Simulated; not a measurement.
## From contact to tunnelling in a linear Bi chain

How fast does the current decay across a gap in a linear Bi chain?

Main program and level: unnamed code; DFT PBE, plane waves, PAW; relaxation of a chain's period, in the first sound run; inputs show where later runs differ.

This is a report of a sequence of runs, with most program output left out.

### 1. Set-up

The cell holds 1 atom: 1 Bi. Its edges and angles: a = 7.500 Å, b = 7.500 Å, c = 2.753 Å, α = 90.0°, β = 90.0°, γ = 90.0°. Vacuum lies along a and b. The structure's axis is c.

### 2. Relaxation of atoms and period

Band widths follow the bond lengths, so the chain is relaxed first. The atoms and the third cell vector are free; the box across stays fixed as vacuum. Moments are seeded so that a magnetic state can form if it lies lower. A Fermi-Dirac smearing is set since the result may be a metal. The pressure printed is a third of the stress's trace over the whole box, vacuum included; only the stress along the axis is relaxed.

File input.yaml:

```yaml
crystal:
  lattice:
    - [7.5, 0.0, 0.0]
    - [0.0, 7.5, 0.0]
    - [0.0, 0.0, 2.7528]
  atoms:
    - { symbol: Bi, position: [0.5, 0.5, 0.0], spin: 0.5 }
magnetization:
  spin_polarized: true
kpoints:
  mp_grid: { grid: [1, 1, 30] }
scf:
  occupations: { method: fermi_dirac, width: 0.05 }
hamiltonian:
  xc: pbe
relax:
  cell: { fix: [a, b, alpha, beta, gamma] }
  max_steps: 60
```

The run is started by

```
$ dft run input.yaml --threads 4 --pin off --max-ram 8192MiB --backend cpu --events-out ev --progress --plain --runs-dir out
```

Elapsed: 5.2 s, on 4 threads of Intel Xeon Platinum 8488C (Sapphire Rapids), shared host; peak memory 0.46 GiB; 16 s of CPU time.

Step by step:

```
step  energy less that of the first step (eV)  largest force component (eV/Å)  pressure (GPa)  volume (Å³)
   1                                   0.0000                          0.0000            1.15       154.84
   2                                  -0.0440                          0.0000           -0.01       162.39
   3                                  -0.0471                          0.0000            0.11       161.15
   4                                  -0.0475                          0.0000            0.18       160.60
  5*                                  -0.0478                          0.0000            0.18       160.60
```

Relaxation steps marked * repeat the geometry before them on a plane-wave basis chosen anew for their cell, so energy and pressure can jump there.

```
cell as run  before  after  change
      c (Å)   2.753  2.855  +3.7 %
```

The relaxed structure:

```
Bi
1.0
     7.50000    0.00000    0.00000
     0.00000    7.50000    0.00000
     0.00000    0.00000    2.85507
Bi
1
Cartesian
  3.7500 3.7500 0.0000
```

Numbers from this step:

| Quantity | Value |
| --- | --- |
| energy at zero smearing | -12395.3813 eV |
| cell length along the wire | 2.855 Å |

The cell's length comes to 2.855 Å with no moment.

### 3. The perfect wire

This step: DFT PBE, plane waves, PAW; channels and complex bands of a perfect chain.

At the relaxed period the Bloch states of the perfect chain are found at each energy: those that move forward count the open channels, and those that decay describe how a disturbance dies away inside the wire itself. An energy step of 0.035 eV is under the 0.039 eV that the program asks for its thermal average at 300 K.

File input.yaml:

```yaml
crystal:
  lattice:
    - [7.5, 0.0, 0.0]
    - [0.0, 7.5, 0.0]
    - [0.0, 0.0, 2.8550739522]
  atoms:
    - { symbol: Bi, position: [0.5, 0.5, 0.0] }
kpoints:
  mp_grid: { grid: [1, 1, 29] }
scf:
  occupations: { method: fermi_dirac, width: 0.05 }
hamiltonian:
  xc: pbe
output:
  transmission:
    e_range: [-2, 2]
    de: 0.035
    kmesh: [1, 1]
    reduced_basis: true
    leads: [[0, 0]]
```

Wall time 7 s (4 threads); peak memory 0.5 GiB; 25 s of CPU time.

Numbers from this step:

```
energy at zero smearing                                  : -12395.3682 eV
channels at the energy nearest the Fermi level, one spin : 3
conductance of the lead as this run defines it           : 3.000 G₀
band gap                                                 : 0 eV
```

Open channels of the lead, one spin against energy, zero at the Fermi level:

```csv
energy (eV),"open channels of the lead, one spin"
-2.000,1
-1.895,1
-1.790,1
-1.685,1
-1.615,1
-1.510,3
-1.405,3
-1.300,3
-1.195,3
-1.090,3
-0.985,3
-0.915,3
-0.810,3
-0.705,3
-0.600,3
-0.495,3
-0.390,3
-0.285,3
-0.215,3
-0.110,3
-0.005,3
0.100,3
0.205,3
0.310,3
0.415,3
0.485,3
0.590,3
0.695,3
0.800,3
0.905,3
1.010,3
1.115,3
1.185,3
1.290,3
1.395,3
1.500,3
1.605,3
1.710,3
1.815,3
1.885,3
```

The slowest values at each energy, most degenerate partners merged, listed up to 1.5 1/Å. Im kz of the slowest decaying states against energy, zero at the Fermi level:

| energy (eV) | decay 1 (Å⁻¹) | decay 2 (Å⁻¹) | decay 3 (Å⁻¹) | decay 4 (Å⁻¹) |
| --- | --- | --- | --- | --- |
| -2.000 | 0.325 | 1.16 | 1.32 | 1.40 |
| -1.790 | 0.244 | 1.13 | 1.30 | 1.39 |
| -1.615 | 0.144 | 1.11 | 1.28 | 1.37 |
| -1.405 | 1.08 | 1.26 | 1.36 | 1.43 |
| -1.195 | 1.06 | 1.24 | 1.34 | 1.40 |
| -0.985 | 1.03 | 1.21 | 1.32 | 1.38 |
| -0.810 | 1.01 | 1.19 | 1.31 | 1.37 |
| -0.600 | 0.978 | 1.17 | 1.29 | 1.34 |
| -0.390 | 0.948 | 1.15 | 1.27 | 1.32 |
| -0.215 | 0.923 | 1.12 | 1.25 | 1.30 |
| -0.005 | 0.891 | 1.10 | 1.24 | 1.28 |
| 0.205 | 0.859 | 1.07 | 1.22 | 1.26 |
| 0.415 | 0.825 | 1.05 | 1.20 | 1.23 |
| 0.590 | 0.795 | 1.02 | 1.18 | 1.21 |
| 0.800 | 0.759 | 0.996 | 1.16 | 1.19 |
| 1.010 | 0.720 | 0.967 | 1.14 | 1.16 |
| 1.185 | 0.686 | 0.942 | 1.12 | 1.14 |
| 1.395 | 0.644 | 0.911 | 1.10 | 1.12 |
| 1.605 | 0.598 | 0.879 | 1.08 | 1.09 |
| 1.815 | 0.548 | 0.847 | 1.05 | 1.06 |

By hand: the program gives 4.1323 × 10^14 S/m² over the cell's cross-section of 56.25 Å² = 5.625 × 10^-19 m², so one cell conducts 2.324 × 10^-4 S. Divided by G0 = 2e²/h = 7.748 × 10^-5 S this is 3.00 G0, a resistance of 4.30 kΩ.

At the computed energy nearest the Fermi level there are 3 channels a spin, and the thermal average gives 3.00 G₀.

### 4. Transmission, stretch of the bond -0.2 Å

This step: DFT PBE, plane waves, PAW; transmission of a junction in a chain.

System of this step: linear Bi chain. The cell holds 12 atoms: 12 Bi. Cell: a = 7.500 Å, b = 7.500 Å, c = 34.061 Å, α = 90.0°, β = 90.0°, γ = 90.0°. Vacuum lies along a and b. The structure's axis is c.

The cell is now read as a scatterer between two semi-infinite leads, named by two sites one period apart. The scattering states in its self-consistent potential are matched to the leads' states at each energy. One point across is taken, as for a wire in vacuum.

File input.yaml:

```yaml
crystal:
  lattice:
    - [7.5, 0.0, 0.0]
    - [0.0, 7.5, 0.0]
    - [0.0, 0.0, 34.0608874262]
  atoms:
    - { symbol: Bi, position: [0.5, 0.5, 0.0] }
    - { symbol: Bi, position: [0.5, 0.5, 0.083822653] }
    - { symbol: Bi, position: [0.5, 0.5, 0.167645306] }
    - { symbol: Bi, position: [0.5, 0.5, 0.251467959] }
    - { symbol: Bi, position: [0.5, 0.5, 0.335290613] }
    - { symbol: Bi, position: [0.5, 0.5, 0.419113266] }
    - { symbol: Bi, position: [0.5, 0.5, 0.497064081] }
    - { symbol: Bi, position: [0.5, 0.5, 0.580886734] }
    - { symbol: Bi, position: [0.5, 0.5, 0.664709387] }
    - { symbol: Bi, position: [0.5, 0.5, 0.748532041] }
    - { symbol: Bi, position: [0.5, 0.5, 0.832354694] }
    - { symbol: Bi, position: [0.5, 0.5, 0.916177347] }
kpoints:
  mp_grid: { grid: [1, 1, 4] }
scf:
  occupations: { method: fermi_dirac, width: 0.05 }
hamiltonian:
  xc: pbe
output:
  transmission:
    e_range: [-2, 2]
    de: 0.035
    kmesh: [1, 1]
    reduced_basis: true
    leads: [[11, 0]]
  dos: { projected: true, e_range: [-4, 3] }
  write_potential: true
  write_density: true
  volumetric_format: npy
```

Elapsed: 33 s, on 4 threads; peak memory 3.2 GiB.

This step gave:

```yaml
energy_at_zero_smearing: -148744.3736 eV
transmission_at_the_energy_nearest_the_fermi_level_one_spin: 2.922
step_of_the_lead_s_hamiltonian: 9.3 meV
conductance_of_the_junction: 2.922 G₀
```

The transmission, one spin by energy, zero at the Fermi level:

```csv
energy (eV),"transmission, one spin"
-2.000,0.979
-1.895,0.980
-1.790,0.980
-1.685,0.981
-1.615,0.981
-1.510,1.34
-1.405,2.21
-1.300,2.48
-1.195,2.63
-1.090,2.71
-0.985,2.75
-0.915,2.77
-0.810,2.79
-0.705,2.80
-0.600,2.82
-0.495,2.84
-0.390,2.87
-0.285,2.89
-0.215,2.90
-0.110,2.91
-0.005,2.92
0.100,2.92
0.205,2.92
0.310,2.92
0.415,2.91
0.485,2.91
0.590,2.90
0.695,2.90
0.800,2.89
0.905,2.89
1.010,2.89
1.115,2.89
1.185,2.88
1.290,2.88
1.395,2.86
1.500,2.84
1.605,2.80
1.710,2.72
1.815,2.49
1.885,1.36
```

The open channels of the lead, one spin by energy, zero at the Fermi level:

(Unchanged from step 3.)

Projected DOS an atom over height of the atomic layer and energy from the Fermi level. Layers: Bi Bi Bi Bi Bi Bi Bi Bi Bi Bi Bi Bi (hydrogen named only where alone); broadened by a Gaussian of 0.15 eV, since few k-points sample the long cell.

Values in states/eV, 22 rows by 12 columns, each cell a mean:
```
1.13 1.23 1.00 0.82 0.87 0.87 0.82 1.00 1.23 1.13 0.94 0.94
0.92 1.08 0.97 0.79 0.78 0.78 0.79 0.97 1.08 0.92 0.83 0.83
0.54 0.81 0.94 0.72 0.64 0.64 0.72 0.94 0.81 0.54 0.93 0.93
0.87 0.87 1.02 0.92 0.76 0.76 0.92 1.02 0.87 0.87 0.96 0.96
1.07 0.61 0.90 0.93 0.66 0.66 0.93 0.90 0.61 1.07 0.73 0.73
0.91 0.87 0.83 1.00 0.70 0.70 1.00 0.83 0.87 0.91 0.86 0.86
0.97 1.15 0.88 1.23 0.81 0.81 1.23 0.88 1.15 0.97 1.05 1.05
0.85 1.07 0.72 1.17 0.68 0.68 1.17 0.72 1.07 0.85 0.95 0.95
1.24 1.11 1.07 1.37 0.84 0.84 1.37 1.07 1.11 1.24 1.12 1.12
1.36 0.95 1.48 1.30 0.85 0.85 1.30 1.48 0.95 1.36 1.22 1.22
1.50 1.73 2.10 1.40 1.03 1.03 1.40 2.10 1.73 1.50 1.78 1.78
2.39 2.45 2.09 1.45 1.79 1.79 1.45 2.09 2.45 2.39 2.27 2.27
1.24 1.17 1.21 1.57 2.81 2.81 1.57 1.21 1.17 1.24 1.33 1.33
0.27 0.29 0.37 0.55 0.97 0.97 0.55 0.37 0.29 0.27 0.26 0.26
0.21 0.22 0.16 0.14 0.20 0.20 0.14 0.16 0.22 0.21 0.13 0.13
0.21 0.24 0.21 0.16 0.15 0.15 0.16 0.21 0.24 0.21 0.14 0.14
0.18 0.23 0.22 0.16 0.11 0.11 0.16 0.22 0.23 0.18 0.12 0.12
0.20 0.16 0.14 0.16 0.18 0.18 0.16 0.14 0.16 0.20 0.23 0.23
0.29 0.21 0.18 0.20 0.23 0.23 0.20 0.18 0.21 0.29 0.36 0.36
0.32 0.28 0.24 0.23 0.22 0.22 0.23 0.24 0.28 0.32 0.36 0.36
0.31 0.35 0.40 0.47 0.49 0.49 0.47 0.40 0.35 0.31 0.29 0.29
0.23 0.26 0.30 0.36 0.38 0.38 0.36 0.30 0.26 0.23 0.22 0.22
```
Columns: height of the atomic layer (Å) from 2.86 to 34.1; rows upwards: energy from the Fermi level (eV) from -3.98 to 1.47.

By hand: the program gives 4.0242 × 10^14 S/m² over the cell's cross-section of 56.25 Å² = 5.625 × 10^-19 m², so one cell conducts 2.264 × 10^-4 S. Divided by G0 = 2e²/h = 7.748 × 10^-5 S this is 2.92 G0, a resistance of 4.42 kΩ.

The conductance is 2.92 G₀, with 3 channels a spin open in the lead. The lead's Hamiltonian steps by 9.3 meV, which the program lets pass, though it counts in the error estimate.

### 5. Transmission between the leads, stretch of the bond 0.3 Å

The bond is now opened by 0.3 Å, the other bonds kept.

The cell differs from the one that the last finished run ended in (c 34.061 → 34.561 Å).

input.yaml, the sections that differ from step 4:

```yaml
crystal:
  lattice:
    - [7.5, 0.0, 0.0]
    - [0.0, 7.5, 0.0]
    - [0.0, 0.0, 34.5608874262]
  atoms:
    - { symbol: Bi, position: [0.5, 0.5, 0.0] }
    - { symbol: Bi, position: [0.5, 0.5, 0.082609972] }
    - { symbol: Bi, position: [0.5, 0.5, 0.165219945] }
    - { symbol: Bi, position: [0.5, 0.5, 0.247829917] }
    - { symbol: Bi, position: [0.5, 0.5, 0.330439889] }
    - { symbol: Bi, position: [0.5, 0.5, 0.413049861] }
    - { symbol: Bi, position: [0.5, 0.5, 0.504340166] }
    - { symbol: Bi, position: [0.5, 0.5, 0.586950139] }
    - { symbol: Bi, position: [0.5, 0.5, 0.669560111] }
    - { symbol: Bi, position: [0.5, 0.5, 0.752170083] }
    - { symbol: Bi, position: [0.5, 0.5, 0.834780055] }
    - { symbol: Bi, position: [0.5, 0.5, 0.917390028] }
# kpoints, scf, hamiltonian, output: as in step 4
```

The job ended after 33 s (4 threads; peak memory 3.3 GiB; 2 min of CPU time).

This step gave:

| Quantity | Value |
| --- | --- |
| energy at zero smearing | -148744.4496 eV |
| transmission at the energy nearest the Fermi level, one spin | 2.782 |
| step of the lead's Hamiltonian | 11.2 meV |
| conductance of the junction | 2.782 G₀ |

The transmission, one spin by energy, zero at the Fermi level:

```
energy (eV)  transmission, one spin
      -2.00                   0.935
      -1.90                   0.938
      -1.79                   0.940
      -1.69                   0.943
      -1.58                   0.944
      -1.48                    1.32
      -1.37                    1.80
      -1.23                    2.12
      -1.12                    2.29
      -1.02                    2.41
      -0.92                    2.48
      -0.81                    2.52
      -0.70                    2.54
      -0.60                    2.57
      -0.49                    2.61
      -0.39                    2.66
      -0.28                    2.70
      -0.18                    2.74
      -0.07                    2.77
      -0.01                    2.78
       0.07                    2.79
       0.14                    2.79
       0.17                    2.79
       0.28                    2.78
       0.38                    2.77
       0.48                    2.76
       0.59                    2.75
       0.69                    2.74
       0.80                    2.73
       0.91                    2.73
       1.01                    2.73
       1.11                    2.72
       1.22                    2.71
       1.36                    2.67
       1.47                    2.63
       1.57                    2.56
       1.68                    2.45
       1.78                    2.22
       1.89                   0.962
       1.99                   0.962
```

Projected DOS an atom over height of the atomic layer and energy from the Fermi level. Layers: Bi Bi Bi Bi Bi Bi Bi Bi Bi Bi Bi Bi (hydrogen named only where alone); broadened by a Gaussian of 0.15 eV, since few k-points sample the long cell.

Values in states/eV, 22 rows by 12 columns, each cell a mean:
```
0.83 0.82 1.13 1.24 1.02 1.02 1.24 1.13 0.82 0.83 0.99 0.99
0.91 0.70 0.94 1.19 1.11 1.11 1.19 0.94 0.70 0.91 1.12 1.12
1.09 0.77 0.58 0.92 1.01 1.01 0.92 0.58 0.77 1.09 0.65 0.65
0.97 0.91 0.71 0.88 1.08 1.08 0.88 0.71 0.91 0.97 0.79 0.79
0.58 1.15 0.78 0.74 1.16 1.16 0.74 0.78 1.15 0.58 0.99 0.99
0.81 0.87 0.94 0.67 1.15 1.15 0.67 0.94 0.87 0.81 0.88 0.88
1.12 0.85 1.27 0.72 1.39 1.39 0.72 1.27 0.85 1.12 0.99 0.99
1.04 0.80 1.22 0.63 1.34 1.34 0.63 1.22 0.80 1.04 0.94 0.94
0.93 1.30 1.06 0.93 1.51 1.51 0.93 1.06 1.30 0.93 1.19 1.19
1.25 1.53 0.84 1.49 1.66 1.66 1.49 0.84 1.53 1.25 1.25 1.25
1.84 1.48 1.51 2.36 1.84 1.84 2.36 1.51 1.48 1.84 1.68 1.68
2.31 2.41 2.64 2.55 1.57 1.57 2.55 2.64 2.41 2.31 2.34 2.34
1.32 1.34 1.15 0.89 0.58 0.58 0.89 1.15 1.34 1.32 1.21 1.21
0.23 0.21 0.20 0.19 0.17 0.17 0.19 0.20 0.21 0.23 0.24 0.24
0.14 0.12 0.20 0.24 0.18 0.18 0.24 0.20 0.12 0.14 0.24 0.24
0.18 0.13 0.18 0.25 0.27 0.27 0.25 0.18 0.13 0.18 0.26 0.26
0.15 0.11 0.13 0.19 0.24 0.24 0.19 0.13 0.11 0.15 0.20 0.20
0.17 0.24 0.26 0.22 0.18 0.18 0.22 0.26 0.24 0.17 0.12 0.12
0.23 0.33 0.38 0.35 0.32 0.32 0.35 0.38 0.33 0.23 0.15 0.15
0.32 0.34 0.34 0.31 0.29 0.29 0.31 0.34 0.34 0.32 0.31 0.31
0.49 0.44 0.36 0.28 0.24 0.24 0.28 0.36 0.44 0.49 0.52 0.52
0.16 0.14 0.12 0.09 0.08 0.08 0.09 0.12 0.14 0.16 0.17 0.17
```
Columns: height of the atomic layer (Å) from 2.86 to 34.6 (not evenly spaced); rows upwards: energy from the Fermi level (eV) from -3.98 to 1.47.

The conductance is 2.78 G₀, with 3 channels a spin open in the lead. The conductance is 0.95 times that of the last run that gave one. The lead's Hamiltonian steps by 11.2 meV, which the program lets pass, though it counts in the error estimate.

[end of part 1 of 3]

[Logs are printed without paths, hosts, clocks, repeated set-up lines and the standing remarks that a program may print on its own settings, such as how far it seeks lower states.]

[Hosts, paths, dates, database ids (printed as entryN), source tags and the programs' standing remarks are cut or masked in the printed files.]
